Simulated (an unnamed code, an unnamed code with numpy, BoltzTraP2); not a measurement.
# Carriers in MgPbO2 (invented, CuAu-ordered zincblende type), part 2 of 3

Aim: where do the bands of MgPbO2 (invented, CuAu-ordered zincblende type) have their extrema, how heavy are electrons and holes, and what Seebeck coefficient follows?

unnamed code; DFT PBE, scalar-relativistic, plane waves, PAW.

So far, gap on the ground-state mesh (eV): step 3 (rough relaxation) 0.827; step 4 (k-mesh 8×8×6, smearing width 0.02 eV, other force threshold) 0.826. The relaxed cell has a = 3.567, c = 5.275 Å (conventional setting).

### 6. Band mesh and path

Transport needs the bands over the whole zone. They are solved at fixed density on 16×16×12 points, with empty bands.

Input file input.yaml:

```yaml
crystal:
  lattice:
    - [3.5673022633, 0.0, 0.0]
    - [0.0, 3.5673022633, 0.0]
    - [0.0, 0.0, 5.2748383535]
  atoms:
    - { symbol: Mg, position: [0.0, 0.0, 0.0] }
    - { symbol: Pb, position: [0.5, 0.5, 0.5] }
    - { symbol: O, position: [0.0, 0.5, 0.1903617488] }
    - { symbol: O, position: [0.5, 0.0, 0.8096382512] }
kpoints:
  mp_grid: { grid: [8, 8, 6] }
  band_path:
    path:
      - [[0.0, 0.0, 0.0], [0.0, 0.5, 0.0], [0.5, 0.5, 0.0], [0.0, 0.0, 0.0], [0.0, 0.0, 0.5], [0.0, 0.5, 0.5], [0.5, 0.5, 0.5], [0.0, 0.0, 0.5]]
      - [[0.0, 0.5, 0.0], [0.0, 0.5, 0.5]]
      - [[0.5, 0.5, 0.0], [0.5, 0.5, 0.5]]
    npoints: 8
hamiltonian:
  xc: pbe
scf:
  occupations: { method: gaussian, width: 0.01 }
  n_extra_bands: 10
output:
  eigenvalues: true
  boltztrap: { nscf_kmesh: [16, 16, 12] }
checkpoint:
  read: start.run
  write: ck
  compress: false
  write_wavefunctions: false
  write_every: 100000
```

Run with:

```sh
$ dft run input.yaml --threads 2 --pin off --max-ram 5120MiB --backend cpu --events-out ev --progress --plain --runs-dir out
```

Numbers of over 12 decimals in the logs are rounded to 6 here.

The program printed:

```text
Warning: checkpoint.read: basis.xc_grid differs: saved 2, current 1 (points along each axis for each point of the dense box; where the key is left out runs that use forces, runs that use the stress, dielectric runs by a finite field, finite-displacement phonons, runs of phonons.displacement_patterns under a GGA or a meta-GGA, phonons by method: dfpt, dielectric runs by the response, runs on support functions, runs on [...]
[...]
Crystal: 4 atoms, lattice volume = 67.126 Å³
Basis set: ecut = 420 eV, 1293 PW (Γ)
Bands: 28, of which v1, the nominal top of the filled ones, is band 18 counted from 1 (17 counted from 0)
Symmetry: 8 space group operations
[...]
k-points: 60 of 384 (time reversal used)
[...]
SCF iter   2: F=-14966.667699 eV  HF=-14966.667699 eV  |F-HF|=0.00e0  |Δ(HF+E_count)|=  8.95e-10  Δρ=6.61e-7  dr2=2.44e-10  ethr=1.00e-12  ⟨swp⟩=6.1  Hψ=6688  notcnv=0
SCF 1 converged in 2 iterations: F = -14966.667699 eV  dr2 = 2.44e-10
[...]
NSCF: frozen V_eff on 75 k-points
[...]
SCF converged after 2 iterations
Free energy (F): -14966.667699 eV
[...]
Internal energy: -14966.667699 eV  (E = F + TS)
E sigma→0 (E₀):  -14966.667699 eV
Fermi energy:    8.227068 eV
[...]
--- Band table (eV; the first three rows and the last of 60) ---
  k-point 0: bands = [... 14 lower, 4.7776, 5.1971, 5.6153, 5.6153, 10.0913, 12.6250, 13.6076, 13.6076, ... 6 higher]
  k-point 1: bands = [... 14 lower, 4.5419, 5.5487, 5.5487, 5.6747, 9.8256, 12.7674, 13.5977, 13.5977, ... 6 higher]
  k-point 2: bands = [... 14 lower, 4.6881, 5.3834, 5.3834, 6.4718, 9.1517, 13.1166, 13.5785, 13.5785, ... 6 higher]
  k-point 59: bands = [... 14 lower, 3.9498, 3.9498, 4.4138, 7.8141, 9.9424, 9.9424, 13.3297, 14.6371, ... 6 higher]
```

Wall time 30 s (2 threads of Arm Neoverse V2, shared host); peak memory 0.49 GiB.

Electronic bands along the path, in eV, zero at the Fermi level of the run; v1 is the highest filled band, c1 the lowest empty one:

| point | v4 | v3 | v2 | v1 | c1 | c2 | c3 | c4 |
| --- | --- | --- | --- | --- | --- | --- | --- | --- |
| Γ | -3.45 | -3.03 | -2.61 | -2.61 | 1.86 | 4.40 | 5.38 | 5.38 |
| halfway | -3.53 | -3.48 | -2.69 | -1.58 | 1.72 | 3.13 | 5.82 | 5.95 |
| X | -4.26 | -3.23 | -2.85 | -0.91 | 0.76 | 4.00 | 5.98 | 6.34 |
| halfway | -4.08 | -3.56 | -3.47 | -1.02 | 0.65 | 2.38 | 5.54 | 5.96 |
| M | -3.90 | -3.76 | -3.64 | -1.30 | 0.47 | 0.47 | 5.18 | 6.52 |
| halfway | -4.17 | -3.41 | -3.14 | -1.24 | 1.97 | 2.09 | 4.95 | 6.74 |
| Γ | -3.45 | -3.03 | -2.61 | -2.61 | 1.86 | 4.40 | 5.38 | 5.38 |
| halfway | -3.62 | -2.75 | -2.75 | -2.17 | 1.29 | 4.70 | 5.36 | 5.36 |
| Z | -3.43 | -2.96 | -2.96 | -1.22 | 0.41 | 5.12 | 5.34 | 5.34 |
| halfway | -3.34 | -3.33 | -2.88 | -1.46 | 1.86 | 2.21 | 5.62 | 6.58 |
| R | -3.24 | -3.23 | -2.80 | -2.03 | 0.73 | 3.90 | 5.29 | 5.98 |
| halfway | -3.98 | -3.36 | -3.28 | -1.03 | 1.25 | 2.87 | 5.34 | 5.37 |
| A | -4.28 | -4.28 | -3.81 | -0.41 | 1.72 | 1.72 | 5.10 | 6.41 |
| halfway | -3.98 | -3.39 | -2.90 | -1.19 | 2.43 | 2.52 | 3.57 | 6.71 |
| Z | -3.43 | -2.96 | -2.96 | -1.22 | 0.41 | 5.12 | 5.34 | 5.34 |
| jump to X | -4.26 | -3.23 | -2.85 | -0.91 | 0.76 | 4.00 | 5.98 | 6.34 |
| halfway | -3.64 | -3.23 | -2.82 | -1.37 | 0.75 | 3.93 | 5.57 | 6.15 |
| R | -3.24 | -3.23 | -2.80 | -2.03 | 0.73 | 3.90 | 5.29 | 5.98 |
| jump to M | -3.90 | -3.76 | -3.64 | -1.30 | 0.47 | 0.47 | 5.18 | 6.52 |
| halfway | -4.10 | -4.10 | -3.72 | -0.80 | 1.05 | 1.05 | 5.14 | 6.61 |
| A | -4.28 | -4.28 | -3.81 | -0.41 | 1.72 | 1.72 | 5.10 | 6.41 |

The electronic bands as a text plot (rows in eV, shown from -5.8 to 5.3 only):

```
    5.1 |        +  +++   + ++    +      +++ +++++     ++   +++++
    4.6 |                  +   +++ +              +
    4.2 |+     ++             +                       ++ +
    3.7 | +  ++              +      +   +++        ++++   +++
    3.3 |  ++    +          +          +   +
    2.8 |                  +         ++     +        +
    2.3 |         +        ++                +    ++++
    1.9 |++++             +  +++              +++++             +
    1.4 |          +    ++      +    ++     ++        +        +
    0.9 |    ++++      +         +  +  +++++             ++++ +
    0.5 |        ++++++           ++                   ++    +
    0.0 |
   -0.4 |                                     ***              **
   -0.9 |    *******    **                  **   **      *    *
   -1.4 |   *       ****  **      ****     *       ****** *  *
   -1.8 |  *                *    *    *****                **
   -2.3 |**                  *  *
   -2.8 |********          ***************         **********
   -3.2 |*** *****      *******   ************   ************
   -3.7 |*****   *********  ******  * *   ** ******  **   ** ****
   -4.2 | *** ******  *******     ***      ********** *****   ***
   -4.6 |   *****  *   ****          *       ***** ***         **
   -5.1 |    ****** ***               *      *  ***      *   **
   -5.5 |                              ******             ***
         Γ     X     M        Γ   Z      R     A       Z|X R|M  A
```

The path shows an indirect gap of 0.83 eV (valence top at A, conduction bottom at Z). The least direct gap is 1.63 eV.

### 7. Effective masses

The curvature is taken from levels at small steps around each extremum, in 13 directions and at two step lengths.

input.yaml, the sections that differ from step 6:

```yaml
kpoints:
  mp_grid: { grid: [8, 8, 6] }
output:
  eigenvalues: true
  eigenstates:
    kpoints:
      - [0.0, 0.0, -0.5]
      - [0.00454203, 0.0, -0.5]
      - [0.0, 0.00454203, -0.5]
      - [0.0, 0.0, -0.493283867]
      - [0.0032117, 0.0032117, -0.5]
      - [0.0032117, -0.0032117, -0.5]
      - [0.0032117, 0.0, -0.495250977]
      - [0.0032117, 0.0, -0.504749023]
      [... 257 more points cut here ...]
# crystal, hamiltonian, scf, checkpoint: as in step 6
```

The program printed:

```text
[...]
Crystal: 4 atoms, lattice volume = 67.126 Å³
Basis set: ecut = 420 eV, 1293 PW (Γ)
Bands: 28, of which v1, the nominal top of the filled ones, is band 18 counted from 1 (17 counted from 0)
Symmetry: 8 space group operations
[...]
k-points: 60 of 384 (time reversal used)
[...]
SCF iter   2: F=-14966.667699 eV  HF=-14966.667699 eV  |F-HF|=0.00e0  |Δ(HF+E_count)|=  8.95e-10  Δρ=6.61e-7  dr2=2.44e-10  ethr=1.00e-12  ⟨swp⟩=6.1  Hψ=6688  notcnv=0
SCF 1 converged in 2 iterations: F = -14966.667699 eV  dr2 = 2.44e-10
[...]
SCF converged after 2 iterations
Free energy (F): -14966.667699 eV
[...]
Internal energy: -14966.667699 eV  (E = F + TS)
E sigma→0 (E₀):  -14966.667699 eV
Fermi energy:    8.227068 eV
[...]
--- Band table (eV; the first three rows and the last of 60) ---
  k-point 0: bands = [... 14 lower, 4.7776, 5.1971, 5.6153, 5.6153, 10.0913, 12.6250, 13.6076, 13.6076, ... 6 higher]
  k-point 1: bands = [... 14 lower, 4.5419, 5.5487, 5.5487, 5.6747, 9.8256, 12.7674, 13.5977, 13.5977, ... 6 higher]
  k-point 2: bands = [... 14 lower, 4.6881, 5.3834, 5.3834, 6.4718, 9.1517, 13.1166, 13.5785, 13.5785, ... 6 higher]
  k-point 59: bands = [... 14 lower, 3.9498, 3.9498, 4.4138, 7.8141, 9.9424, 9.9424, 13.3297, 14.6371, ... 6 higher]
```

The job ended after 24 s (2 threads; peak memory 0.46 GiB; 47 s of CPU time).

Numbers from this step:

- gap: 0.8259 eV
- least direct gap at the extrema: 1.634 eV

Principal masses from central differences at 0.008 and 0.03 1/Å; none where several bands meet, where no mass tensor could be fitted or where the gap at the point is too small for a parabola. Band extrema:

| band | point | k1 | k2 | k3 | valleys in the zone | degeneracy | E - E_VBM (eV) | direct gap there (eV) | m1 (m_e) | m2 (m_e) | m3 (m_e) | DOS mass of one valley (m_e) | conductivity mass (m_e) | non-parabolicity (1/eV) |
| --- | --- | --- | --- | --- | --- | --- | --- | --- | --- | --- | --- | --- | --- | --- |
| conduction | Z | 0 | 0 | -0.5 | 1 | 1 | 0.8259 | 1.634 | 0.206 | 0.33 | 0.33 | 0.282 | 0.275 | - |
| conduction | M | -0.5 | -0.5 | 0 | 1 | 2 | 0.8809 | 1.764 | - | - | - | - | - | - |
| conduction | R | 0 | -0.5 | -0.5 | 2 | 1 | 1.146 | 2.759 | 0.584 | 1.1 | 14.5 | 2.1 | 1.11 | - |
| valence | A | -0.5 | -0.5 | -0.5 | 1 | 1 | 0 | 2.128 | 0.786 | 1 | 1 | 0.924 | 0.918 | - |
| valence | X | 0 | -0.5 | 0 | 2 | 1 | -0.4946 | 1.667 | - | - | - | - | - | - |

Cartesian directions of the cell. Directional masses, by row:

| band | point | branch from the edge | offset from the edge (eV) | m along 100 (m_e) | m along 010 (m_e) | m along 001 (m_e) | m along 110 (m_e) | m along 101 (m_e) | m along 011 (m_e) | m along 111 (m_e) |
| --- | --- | --- | --- | --- | --- | --- | --- | --- | --- | --- |
| conduction | Z | 1 | 0 | 0.33 | 0.33 | 0.206 | 0.33 | 0.253 | 0.253 | 0.275 |
| conduction | M | 1 | 0 | 2.64 | 2.64 | 0.49 | 0.702 | 0.829 | 0.829 | 0.615 |
| conduction | M | 2 | 0 | 0.34 | 0.34 | 0.49 | 0.527 | 0.401 | 0.401 | 0.514 |
| conduction | R | 1 | 0 | 1.1 | 0.583 | 14.6 | 0.764 | 2.03 | 1.13 | 1.11 |
| valence | A | 1 | 0 | 0.991 | 0.991 | 0.792 | 1.01 | 0.875 | 0.875 | 0.921 |
| valence | X | 1 | 0 | - | 0.803 | 0.647 | 1.58 | 1.3 | 0.72 | 1.07 |

Band alignment, in eV, zero at the valence-band maximum:

|  | energy (eV) |
| --- | --- |
| conduction Z | 0.83 |
| conduction M | 0.88 |
| conduction M | 0.88 |
| conduction R | 1.15 |
| valence A | 0.00 |
| valence X | -0.49 |

The refined gap is 0.826 eV, within a few meV of the value on the ground-state mesh. Spin–orbit coupling is left out, and with these heavy atoms it can move the edges and change the masses.

### 8. Boltzmann transport at constant relaxation time

The bands are interpolated by star functions and summed on a fine mesh. With rigid bands and one relaxation time τ, the Seebeck coefficient is free of τ and the conductivities scale with it.

This step: DFT PBE, scalar-relativistic, plane waves, PAW (unnamed code with numpy post-processing).

This step gave:

```yaml
hole_density_of_states_mass_at_300_k: 0.938 m_e, all valleys
electron_density_of_states_mass_at_300_k: 0.48 m_e, all valleys; rough where light
gap_used: 0.8259 eV
```

Rigid bands, constant relaxation time; rows that the mesh does not resolve are left out; y agrees with x. Transport, by row, the first 40 of 48 rows:

| T (K) | doping (cm^-3, + holes) | mu - E_VBM (eV) | S x (uV/K) | S z (uV/K) | sigma/tau x (1/(Ω m s)) | sigma/tau z (1/(Ω m s)) | kappa_e/tau x (W/(m K s)) | kappa_e/tau z (W/(m K s)) | S² sigma/tau x (W/(m K² s)) | S² sigma/tau z (W/(m K² s)) | R_H, B along z (cm³/C) | Lorenz number (1e-8 V²/K²) | conductivity mass (m_e) | minority/majority carriers | mean S with tau ~ 1/DOS (uV/K) |
| --- | --- | --- | --- | --- | --- | --- | --- | --- | --- | --- | --- | --- | --- | --- | --- |
| 300 | -1.00e21 | 1.091 | -65.2 | -48.7 | 3.91e19 | 4.69e19 | 3.13e14 | 3.29e14 | 1.67e11 | 1.12e11 | -0.00418 | 2.54 | 0.675 | 1.10e-20 | 3.5 |
| 300 | -3.00e20 | 0.9824 | -92.7 | -87 | 1.34e19 | 1.79e19 | 9.44e13 | 1.20e14 | 1.15e11 | 1.35e11 | -0.0152 | 2.3 | 0.568 | 2.40e-18 | -39.5 |
| 300 | -1.00e20 | 0.9185 | -146 | -139.3 | 4.88e18 | 6.78e18 | 3.28e13 | 4.47e13 | 1.04e11 | 1.31e11 | -0.0511 | 2.22 | 0.511 | 8.50e-17 | -50.5 |
| 300 | -3.00e19 | 0.8706 | -216.2 | -205.9 | 1.59e18 | 2.30e18 | 1.13e13 | 1.60e13 | 7.44e10 | 9.77e10 | -0.192 | 2.35 | 0.462 | 1.80e-15 | -65.6 |
| 300 | -1.00e19 | 0.8354 | -287.2 | -275.3 | 5.62e17 | 8.36e17 | 4.29e12 | 6.15e12 | 4.64e10 | 6.33e10 | -0.608 | 2.5 | 0.431 | 2.10e-14 | -124.9 |
| 300 | -3.00e18 | 0.8011 | -377.1 | -364.6 | 1.74e17 | 2.62e17 | 1.38e12 | 1.99e12 | 2.48e10 | 3.49e10 | -2.07 | 2.59 | 0.415 | 2.60e-13 | -215.2 |
| 300 | -1.00e18 | 0.7716 | -466.7 | -454.2 | 5.87e16 | 8.88e16 | 4.72e11 | 6.79e11 | 1.28e10 | 1.83e10 | -6.23 | 2.62 | 0.41 | 2.50e-12 | -305.9 |
| 300 | -1.00e17 | 0.7115 | -662.7 | -650.2 | 5.91e15 | 8.95e15 | 4.77e10 | 6.87e10 | 2.59e9 | 3.78e9 | -62.4 | 2.64 | 0.407 | 2.50e-10 | -502.4 |
| 300 | 1.00e17 | 0.1403 | 680.9 | 682.5 | 2.73e15 | 3.45e15 | 1.49e10 | 1.91e10 | 1.26e9 | 1.61e9 | 62.5 | 1.83 | 0.949 | 2.50e-10 | 633.8 |
| 300 | 1.00e18 | 0.0804 | 482.8 | 484.4 | 2.73e16 | 3.45e16 | 1.49e11 | 1.92e11 | 6.35e9 | 8.10e9 | 6.25 | 1.83 | 0.949 | 2.50e-12 | 435.8 |
| 300 | 3.00e18 | 0.0512 | 388.8 | 390.5 | 8.17e16 | 1.04e17 | 4.49e11 | 5.77e11 | 1.24e10 | 1.58e10 | 2.08 | 1.84 | 0.95 | 2.70e-13 | 342.2 |
| 300 | 1.00e19 | 0.0174 | 287.4 | 289.1 | 2.72e17 | 3.44e17 | 1.51e12 | 1.94e12 | 2.24e10 | 2.88e10 | 0.625 | 1.87 | 0.952 | 2.20e-14 | 242.1 |
| 300 | 3.00e19 | -0.0187 | 199.3 | 201.1 | 8.08e17 | 1.03e18 | 4.66e12 | 5.98e12 | 3.21e10 | 4.16e10 | 0.208 | 1.93 | 0.96 | 1.80e-15 | 156.7 |
| 300 | 1.00e20 | -0.0749 | 115.7 | 117.3 | 2.62e18 | 3.37e18 | 1.63e13 | 2.11e13 | 3.50e10 | 4.63e10 | 0.0626 | 2.08 | 0.983 | 6.20e-17 | 78.8 |
| 300 | 3.00e20 | -0.1637 | 61.3 | 62.4 | 7.33e18 | 9.58e18 | 4.97e13 | 6.49e13 | 2.76e10 | 3.73e10 | 0.0208 | 2.26 | 1.05 | 6.60e-19 | 33.9 |
| 300 | 1.00e21 | -0.3407 | 28.7 | 27.2 | 2.00e19 | 2.62e19 | 1.44e14 | 1.86e14 | 1.64e10 | 1.94e10 | 0.0062 | 2.38 | 1.28 | 2.10e-22 | 4.3 |
| 600 | -1.00e21 | 1.061 | -131.5 | -97.3 | 3.73e19 | 4.04e19 | 5.63e14 | 5.01e14 | 6.45e11 | 3.82e11 | -0.00402 | 2.36 | 0.736 | 8.20e-11 | -25.6 |
| 600 | -3.00e20 | 0.9506 | -182.8 | -158.7 | 1.25e19 | 1.55e19 | 1.91e14 | 1.87e14 | 4.17e11 | 3.91e11 | -0.015 | 2.34 | 0.626 | 2.30e-9 | -71.5 |
| 600 | -1.00e20 | 0.8727 | -252.4 | -231.4 | 4.42e18 | 5.74e18 | 6.62e13 | 6.90e13 | 2.81e11 | 3.07e11 | -0.0484 | 2.3 | 0.58 | 3.10e-8 | -115.8 |
| 600 | -3.00e19 | 0.8014 | -343.1 | -322.4 | 1.37e18 | 1.82e18 | 2.06e13 | 2.22e13 | 1.61e11 | 1.89e11 | -0.17 | 2.32 | 0.556 | 4.10e-7 | -187.7 |
| 600 | -1.00e19 | 0.7417 | -432.8 | -412.1 | 4.63e17 | 6.20e17 | 6.99e12 | 7.63e12 | 8.67e10 | 1.05e11 | -0.519 | 2.33 | 0.547 | 3.90e-6 | -271.2 |
| 600 | -3.00e18 | 0.6783 | -534.5 | -513.8 | 1.40e17 | 1.88e17 | 2.12e12 | 2.33e12 | 3.99e10 | 4.95e10 | -1.74 | 2.34 | 0.543 | 4.50e-5 | -370.8 |
| 600 | -1.00e18 | 0.6212 | -628.2 | -607.4 | 4.66e16 | 6.27e16 | 7.29e11 | 8.03e11 | 1.84e10 | 2.31e10 | -5.23 | 2.41 | 0.542 | 4.00e-4 | -463.6 |
| 600 | -1.00e17 | 0.504 | -785.6 | -766.8 | 4.95e15 | 6.65e15 | 2.81e11 | 3.43e11 | 3.05e9 | 3.91e9 | -47.8 | 9.12 | - | 0.038 | -630.4 |
| 600 | 1.00e17 | 0.3344 | 648.3 | 646.3 | 2.84e15 | 3.67e15 | 3.91e11 | 5.13e11 | 1.20e9 | 1.53e9 | 47.4 | 23.1 | - | 0.038 | 586.9 |
| 600 | 1.00e18 | 0.217 | 572 | 573.8 | 2.56e16 | 3.30e16 | 3.16e11 | 4.07e11 | 8.39e9 | 1.09e10 | 6.26 | 2.06 | 1 | 4.00e-4 | 519.6 |
| 600 | 3.00e18 | 0.1597 | 478.9 | 480.7 | 7.68e16 | 9.88e16 | 8.41e11 | 1.08e12 | 1.76e10 | 2.28e10 | 2.09 | 1.83 | 1.01 | 4.40e-5 | 426.6 |
| 600 | 1.00e19 | 0.0956 | 376.2 | 378 | 2.55e17 | 3.29e17 | 2.77e12 | 3.56e12 | 3.61e10 | 4.69e10 | 0.628 | 1.81 | 1.01 | 3.90e-6 | 324.2 |
| 600 | 3.00e19 | 0.0336 | 284 | 285.8 | 7.61e17 | 9.81e17 | 8.36e12 | 1.07e13 | 6.14e10 | 8.01e10 | 0.209 | 1.83 | 1.01 | 3.90e-7 | 232.9 |
| 600 | 1.00e20 | -0.0461 | 188.6 | 190 | 2.48e18 | 3.21e18 | 2.84e13 | 3.65e13 | 8.82e10 | 1.16e11 | 0.0629 | 1.9 | 1.03 | 2.50e-8 | 139.7 |
| 600 | 3.00e20 | -0.1479 | 114.3 | 114.8 | 7.00e18 | 9.14e18 | 8.68e13 | 1.11e14 | 9.15e10 | 1.20e11 | 0.021 | 2.05 | 1.1 | 1.20e-9 | 68.9 |
| 600 | 1.00e21 | -0.3258 | 62.1 | 58.5 | 1.92e19 | 2.50e19 | 2.77e14 | 3.45e14 | 7.41e10 | 8.54e10 | 0.00626 | 2.37 | 1.33 | 1.10e-11 | 9.3 |
| 900 | -1.00e21 | 1.023 | -180.5 | -138.7 | 3.55e19 | 3.46e19 | 7.07e14 | 5.69e14 | 1.16e12 | 6.67e11 | -0.00386 | 2.08 | 0.8 | 2.50e-7 | -63.9 |
| 900 | -3.00e20 | 0.8963 | -254.7 | -215.8 | 1.15e19 | 1.26e19 | 2.44e14 | 2.04e14 | 7.44e11 | 5.88e11 | -0.0142 | 2.16 | 0.713 | 4.20e-6 | -117.7 |
| 900 | -1.00e20 | 0.7985 | -335.9 | -298.5 | 3.96e18 | 4.54e18 | 8.60e13 | 7.37e13 | 4.47e11 | 4.05e11 | -0.0448 | 2.19 | 0.678 | 4.40e-5 | -184.7 |
| 900 | -3.00e19 | 0.7001 | -433.4 | -396.5 | 1.21e18 | 1.41e18 | 2.71e13 | 2.37e13 | 2.27e11 | 2.22e11 | -0.153 | 2.26 | 0.663 | 5.20e-4 | -274.6 |
| 900 | -1.00e19 | 0.6137 | -522.4 | -485.3 | 4.07e17 | 4.78e17 | 1.10e13 | 1.03e13 | 1.11e11 | 1.13e11 | -0.457 | 2.77 | 0.657 | 0.0048 | -360.5 |
| 900 | -3.00e18 | 0.5233 | -586.5 | -547.1 | 1.31e17 | 1.55e17 | 9.22e12 | 1.03e13 | 4.52e10 | 4.63e10 | -1.36 | 7.65 | - | 0.049 | -418.7 |
| 900 | -1.00e18 | 0.4578 | -509.9 | -462.5 | 6.34e16 | 7.55e16 | 1.45e13 | 1.72e13 | 1.65e10 | 1.62e10 | -2.26 | 25.4 | - | 0.26 | -329.1 |
| 900 | -1.00e17 | 0.4115 | -274.6 | -220.6 | 4.56e16 | 5.53e16 | 1.93e13 | 2.27e13 | 3.43e9 | 2.69e9 | -1.65 | 46.4 | - | 0.87 | -100.6 |

Mean of the diagonal. The Seebeck coefficient by p-type doping:

| p-type doping (cm^-3) | 300 K (μV/K) | 600 K (μV/K) | 900 K (μV/K) |
| --- | --- | --- | --- |
| 1.0e17 | 681 | 648 | -175 |
| 1.0e18 | 483 | 573 | 176 |
| 3.0e18 | 389 | 480 | 427 |
| 1.0e19 | 288 | 377 | 422 |
| 3.0e19 | 200 | 285 | 339 |
| 1.0e20 | 116 | 189 | 241 |
| 3.0e20 | 61.7 | 114 | 161 |
| 1.0e21 | 28.2 | 60.9 | 97.6 |

The density of states has structure finer than the step of the table below, so its rows give means over 0.1 eV, whole bins alone (the curve runs from -1.5 to 2.32 eV). Peaks (eV: height): -0.68: 3.78, 1.18: 2.66.

Table of density of states by energy, zero at the valence-band maximum; means over each step:

| energy (eV) | density of states (states/eV/cell) |
| --- | --- |
| -1.4 | 0.526 |
| -1.3 | 0.759 |
| -1.2 | 1.17 |
| -1.1 | 1.83 |
| -1.0 | 2.14 |
| -0.9 | 2.53 |
| -0.8 | 2.44 |
| -0.7 | 3.43 |
| -0.6 | 2.15 |
| -0.5 | 0.842 |
| -0.4 | 0.425 |
| -0.3 | 0.305 |
| -0.2 | 0.219 |
| -0.1 | 0.136 |
| 0.0 | 0.0315 |
| 0.1 | 0 |
| 0.2 | 0 |
| 0.3 | 0 |
| 0.4 | 0 |
| 0.5 | 0 |
| 0.6 | 0 |
| 0.7 | 0 |
| 0.8 | 0.00215 |
| 0.9 | 0.0986 |
| 1.0 | 0.311 |
| 1.1 | 0.640 |
| 1.2 | 2.00 |
| 1.3 | 1.70 |
| 1.4 | 1.59 |
| 1.5 | 1.54 |
| 1.6 | 1.50 |
| 1.7 | 1.45 |
| 1.8 | 1.43 |
| 1.9 | 1.41 |
| 2.0 | 1.41 |
| 2.1 | 1.45 |
| 2.2 | 1.45 |

The hot, lightly doped rows show conduction by both carriers. Its onset is set by the gap, which a semilocal level does not get right.

Settings: bands on 16×16×12 points, 1983 star functions (5 a point), sums on 96×96×63; no shift of the gap.

The thermal density-of-states mass of electrons, 0.48 mₑ, differs from 0.28 mₑ from the curvature and the valley count: further valleys within a few kT add their states.

(Continued in part 3 of 3.)

[Launcher and loader lines and one remark on files are left out of these logs.]

[Logs are printed without paths, hosts, clocks, repeated set-up lines and the standing remarks that a program may print on its own settings, such as how far it seeks lower states.]

[Hosts, paths, dates, database ids (printed as entryN), source tags and the programs' standing remarks are cut or masked in the printed files.]
